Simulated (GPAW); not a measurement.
# Work function of Cl-GaAs-Cl chair monolayer at several levels

Wanted: work functions and dipole of Cl-GaAs-Cl chair monolayer, with the cost of each level. Where a layer proves gapped, the work function hangs on where the smearing puts the Fermi level, and the band edges take its place.

Method: GPAW, PAW setups; layer in a repeated cell with vacuum, relaxation of atoms and in-plane cell, in the first sound run; inputs show where later runs differ, in GPAW 26.7.0.

## (1) The structure

The cell holds 4 atoms: 2 Cl, 1 As and 1 Ga. Cell: a = 3.977 Å, b = 3.977 Å, c = 19.253 Å, α = 90.0°, β = 90.0°, γ = 120.0°. Vacuum lies along c.

Coordinates:

```cif
data_structure
_symmetry_space_group_name_H-M 'P 1'
_symmetry_Int_Tables_number 1
_cell_length_a 3.9765
_cell_length_b 3.9765
_cell_length_c 19.2533
_cell_angle_alpha 90.000
_cell_angle_beta 90.000
_cell_angle_gamma 120.000
_cell_volume 263.66
loop_
_atom_site_label
_atom_site_type_symbol
_atom_site_fract_x
_atom_site_fract_y
_atom_site_fract_z
_atom_site_occupancy
Cl1 Cl 0.66667 0.33333 0.36357 1
As2 As 0.66667 0.33333 0.47836 1
Ga3 Ga 0.33333 0.66667 0.52008 1
Cl4 Cl 0.33333 0.66667 0.63643 1
```

## (2) Relaxation

Forces are removed first; all later runs use this geometry.

run.py

```python
import json
import numpy as np
from ase import Atoms
from ase.filters import FrechetCellFilter
from ase.optimize import BFGS
from gpaw import GPAW, PW

slab = Atoms(
    ['Cl', 'As', 'Ga', 'Cl'],
    positions=[
        [1.98825, 1.14792, 7.00000],
        [1.98825, 1.14792, 9.21000],
        [-0.00000, 2.29583, 10.01333],
        [-0.00000, 2.29583, 12.25333]],
    cell=[[3.9765, 0.0, 0.0], [-1.98825, 3.44375, 0.0], [0.0, 0.0, 19.2533]],
    pbc=[True, True, True])

slab.calc = GPAW(mode=PW(600), xc='PBE', kpts={'size': (9, 9, 1), 'gamma': True},
                 occupations={'name': 'fermi-dirac', 'width': 0.05}, nbands='200%',
                 convergence={'density': 1e-05}, maxiter=200,
                 symmetry={'tolerance': 1e-3}, txt='slab.txt')
result = {}
# The in-plane cell is free; stress needs a cell that repeats along all three vectors
path = []
opt = BFGS(FrechetCellFilter(slab, mask=[1, 1, 0, 0, 0, 1]), maxstep=0.2)
opt.attach(lambda: path.append((slab.get_potential_energy(), slab.positions.tolist(), slab.get_forces().tolist())))
result['relaxed'] = bool(opt.run(fmax=0.02, steps=45))
result['path'] = path
result['cell'] = slab.cell.tolist()
print('in-plane lattice', slab.cell.cellpar().round(4)[[0, 1, 5]])
energy = slab.get_potential_energy()
fermi = slab.calc.get_fermi_level()
v = slab.calc.get_electrostatic_potential().mean((0, 1)) - fermi
n = slab.calc.get_pseudo_density().mean((0, 1))
L = slab.cell[2, 2]
z = np.arange(len(v)) * L / len(v)
low, high = slab.positions[:, 2].min(), slab.positions[:, 2].max()
below, above = np.interp([low - 4.8, high + 4.8], z, v)
slopes = [np.interp(x, z, np.gradient(v, z)) for x in (low - 4.8, high + 4.8)]
eps = np.array([[slab.calc.get_eigenvalues(k, s) for k in range(len(slab.calc.get_ibz_k_points()))]
                for s in range(slab.calc.get_number_of_spins())]) - fermi
top, bottom = eps[eps < 0].max(), eps[eps > 0].min()
dipole = slab.get_dipole_moment()[2]
print(f'energy {energy:.4f} eV, Fermi level {fermi:.4f} eV, dipole {dipole:.5f} e A')
print(f'potential 4.8 A off the faces, from the Fermi level: lower {below:.4f} eV, upper {above:.4f} eV')
print(f'slope of the potential there: lower {slopes[0]:.5f}, upper {slopes[1]:.5f} eV/A')
print(f'nearest levels on the mesh: {top:.4f} and {bottom:.4f} eV')
print('magnetic moment', round(slab.get_magnetic_moment(), 3))
result.update(energy=energy, fermi=fermi, dipole=dipole, below=below, above=above, slopes=slopes, edges=[top, bottom],
              z=z.tolist(), v=v.tolist(), n=n.tolist(), positions=slab.positions.tolist(),
              forces=slab.get_forces(apply_constraint=False).tolist(), moments=slab.get_magnetic_moments().tolist())
json.dump(result, open('result.json', 'w'))
```

Command:

```sh
> OMP_NUM_THREADS=1 OPENBLAS_NUM_THREADS=1 python run.py
```

What it wrote:

```text
Step          Energy          fmax
BFGS:    0      -13.457370        0.880865
BFGS:    1      -13.491478        0.655926
BFGS:    2      -13.535115        0.620158
BFGS:    3      -13.548717        0.604110
BFGS:    4      -13.634823        0.117228
BFGS:    5      -13.636340        0.116760
BFGS:    6      -13.637538        0.100182
BFGS:    7      -13.639219        0.058910
BFGS:    8      -13.640208        0.031126
BFGS:    9      -13.640346        0.007535
in-plane lattice [  4.203   4.203 120.   ]
energy -13.6403 eV, Fermi level -3.1831 eV, dipole -0.12194 e A
potential 4.8 A off the faces, from the Fermi level: lower 6.0984 eV, upper 6.4388 eV
slope of the potential there: lower -0.07482, upper -0.07484 eV/A
nearest levels on the mesh: -0.3759 and 0.3262 eV
magnetic moment 0.0
```

It took 4.6 min on 1 thread of Intel Xeon Platinum 8488C (Sapphire Rapids), shared host; peak memory 0.41 GiB.

Numbers from this step:

* dipole along the normal: -0.1219 e·Å
* levels nearest the Fermi level on the mesh: -0.3759, 0.3262 eV from the Fermi level

The electrostatic potential energy of an electron (without an applied field's), less the Fermi level, planar mean by z:

```
z (Å)  electrostatic potential energy of an electron (without an applied field's), less the Fermi level, planar mean (eV)
  0.0                                                                                                                6.27
  0.5                                                                                                                6.23
  1.0                                                                                                                6.19
  1.5                                                                                                                6.16
  2.0                                                                                                                6.12
  2.5                                                                                                                6.08
  3.0                                                                                                                6.04
  3.5                                                                                                                6.01
  4.0                                                                                                                5.97
  4.5                                                                                                                5.93
  5.0                                                                                                                5.88
  5.5                                                                                                                5.75
  6.0                                                                                                                5.17
  6.5                                                                                                                1.96
  7.0                                                                                                               -6.90
  7.5                                                                                                              -0.675
  8.0                                                                                                                2.92
  8.5                                                                                                               0.238
  9.0                                                                                                               -8.07
  9.5                                                                                                               -12.1
 10.0                                                                                                               -9.35
 10.5                                                                                                               -2.09
 11.0                                                                                                                2.81
 11.5                                                                                                                2.75
 12.0                                                                                                               -4.99
 12.5                                                                                                               -1.32
 13.0                                                                                                                5.13
 13.5                                                                                                                6.43
 14.0                                                                                                                6.61
 14.5                                                                                                                6.62
 15.0                                                                                                                6.58
 15.5                                                                                                                6.55
 16.0                                                                                                                6.51
 16.5                                                                                                                6.47
 17.0                                                                                                                6.44
 17.5                                                                                                                6.40
 18.0                                                                                                                6.36
 18.5                                                                                                                6.32
 19.0                                                                                                                6.29
```

The pseudo valence density, planar mean by z:

```
z (Å)  pseudo valence density, planar mean (e/Å³)
  3.5                                      6.5e-6
  4.0                                      3.7e-5
  4.5                                      2.2e-4
  5.0                                     0.00127
  5.5                                     0.00764
  6.0                                      0.0471
  6.5                                       0.213
  7.0                                       0.299
  7.5                                       0.270
  8.0                                       0.127
  8.5                                       0.139
  9.0                                       0.206
  9.5                                       0.272
 10.0                                       0.129
 10.5                                       0.136
 11.0                                      0.0983
 11.5                                       0.197
 12.0                                       0.303
 12.5                                       0.294
 13.0                                       0.107
 13.5                                      0.0198
 14.0                                     0.00332
 14.5                                      5.7e-4
 15.0                                      9.9e-5
 15.5                                      1.8e-5
```

The relaxation lowered the energy of the cell by 0.183 eV (energies extrapolated to zero smearing; the optimiser's log prints free energies). The largest force left on a free atom is 0.0037 eV/Å.

## (3) Plane waves, PBE

The work function is the vacuum plateau of the electrostatic potential less the Fermi level; a dipole layer lets the two faces have plateaus of their own.

This step: GPAW, PAW setups; slab in vacuum (GPAW 26.7.0).

The cell differs from the one that the last finished run ended in (c 19.253 → 19.104 Å).

run.py, as its differences from that of step 2:

```diff
@@ -3,4 +3,2 @@
 from ase import Atoms
-from ase.filters import FrechetCellFilter
-from ase.optimize import BFGS
 from gpaw import GPAW, PW
@@ -10,22 +8,15 @@
     positions=[
-        [1.98825, 1.14792, 7.00000],
-        [1.98825, 1.14792, 9.21000],
-        [-0.00000, 2.29583, 10.01333],
-        [-0.00000, 2.29583, 12.25333]],
-    cell=[[3.9765, 0.0, 0.0], [-1.98825, 3.44375, 0.0], [0.0, 0.0, 19.2533]],
-    pbc=[True, True, True])
+        [2.10148, 1.21330, 7.00000],
+        [2.10148, 1.21330, 9.19691],
+        [-0.00000, 2.42658, 9.91847],
+        [-0.00000, 2.42658, 12.10444]],
+    cell=[[4.20297, 0.0, 0.0], [-2.10148, 3.63988, 0.0], [0.0, 0.0, 19.1044]],
+    pbc=[True, True, False])
 
-slab.calc = GPAW(mode=PW(600), xc='PBE', kpts={'size': (9, 9, 1), 'gamma': True},
+slab.calc = GPAW(mode=PW(400), xc='PBE', kpts={'size': (9, 9, 1), 'gamma': True},
                  occupations={'name': 'fermi-dirac', 'width': 0.05}, nbands='200%',
                  convergence={'density': 1e-05}, maxiter=200,
+                 poissonsolver={'dipolelayer': 'xy'},
                  symmetry={'tolerance': 1e-3}, txt='slab.txt')
 result = {}
-# The in-plane cell is free; stress needs a cell that repeats along all three vectors
-path = []
-opt = BFGS(FrechetCellFilter(slab, mask=[1, 1, 0, 0, 0, 1]), maxstep=0.2)
-opt.attach(lambda: path.append((slab.get_potential_energy(), slab.positions.tolist(), slab.get_forces().tolist())))
-result['relaxed'] = bool(opt.run(fmax=0.02, steps=45))
-result['path'] = path
-result['cell'] = slab.cell.tolist()
-print('in-plane lattice', slab.cell.cellpar().round(4)[[0, 1, 5]])
 energy = slab.get_potential_energy()
```

What it wrote:

```text
energy -13.5773 eV, Fermi level -3.1618 eV, dipole -0.08568 e A
potential 4.8 A off the faces, from the Fermi level: lower 5.7658 eV, upper 6.7778 eV
slope of the potential there: lower 0.00001, upper 0.00002 eV/A
nearest levels on the mesh: -0.3777 and 0.3277 eV
magnetic moment 0.0
```

Wall time 16 s (1 thread); peak memory 0.22 GiB.

This step gave:

```yaml
dipole_along_the_normal: -0.08568 e·Å
levels_nearest_the_fermi_level_on_the_mesh: -0.3777, 0.3277 eV from the Fermi level
upper_work_function: 6.778 eV
lower_work_function: 5.766 eV
upper_ionisation_energy: 7.155 eV
```

Table of electrostatic potential energy of an electron (without an applied field's), less the Fermi level, planar mean by z:

z (Å), electrostatic potential energy of an electron (without an applied field's), less the Fermi level, planar mean (eV) and a bar from the least value:
```
        0        6.3 #############################
        1        5.8 ############################
        2        5.8 ############################
        3        5.8 ############################
        4        5.8 ############################
        5        5.7 ############################
        6        4.9 ###########################
        7       -7.3 ####
        8        2.8 #######################
        9       -9.3 
       10       -8.7 #
       11        3.1 #######################
       12       -5.9 ######
       13        5.5 ############################
       14        6.7 ##############################
       15        6.8 ##############################
       16        6.8 ##############################
       17        6.8 ##############################
       18        6.8 ##############################
```

Table of pseudo valence density, planar mean by z:

```
z (Å)  pseudo valence density, planar mean (e/Å³)
 0.00                                      1.0e-6
 0.64                                     -1.1e-6
 1.27                                      1.2e-6
 1.91                                     -1.3e-6
 2.55                                      1.8e-6
 3.18                                      1.3e-6
 3.82                                      2.7e-5
 4.46                                      2.3e-4
 5.31                                     0.00483
 5.94                                      0.0480
 6.58                                       0.276
 7.22                                       0.309
 7.85                                       0.139
 8.49                                       0.149
 9.13                                       0.196
 9.76                                       0.200
10.40                                       0.138
11.04                                       0.105
11.67                                       0.282
12.31                                       0.307
12.95                                       0.100
13.59                                      0.0110
14.43                                      5.3e-4
15.07                                      5.7e-5
15.71                                      6.7e-6
16.34                                           0
16.98                                      7.4e-7
17.62                                     -7.4e-7
18.26                                      9.0e-7
18.89                                     -9.8e-7
```

The layer is gapped, so the Fermi level lies somewhere inside the gap, set by smearing and numerics, and these work functions are no property of the material; the band edges below the vacuum level are. The potential is flat to 2.0e-5 eV/Å where it is read, so the vacuum is wide enough.

(Part 1 of 3 ends here.)

[Logs are printed without paths, hosts, clocks, repeated set-up lines and the standing remarks that a program may print on its own settings, such as how far it seeks lower states.]

[Hosts, paths, dates, database ids (printed as entryN), source tags and the programs' standing remarks are cut or masked in the printed files.]
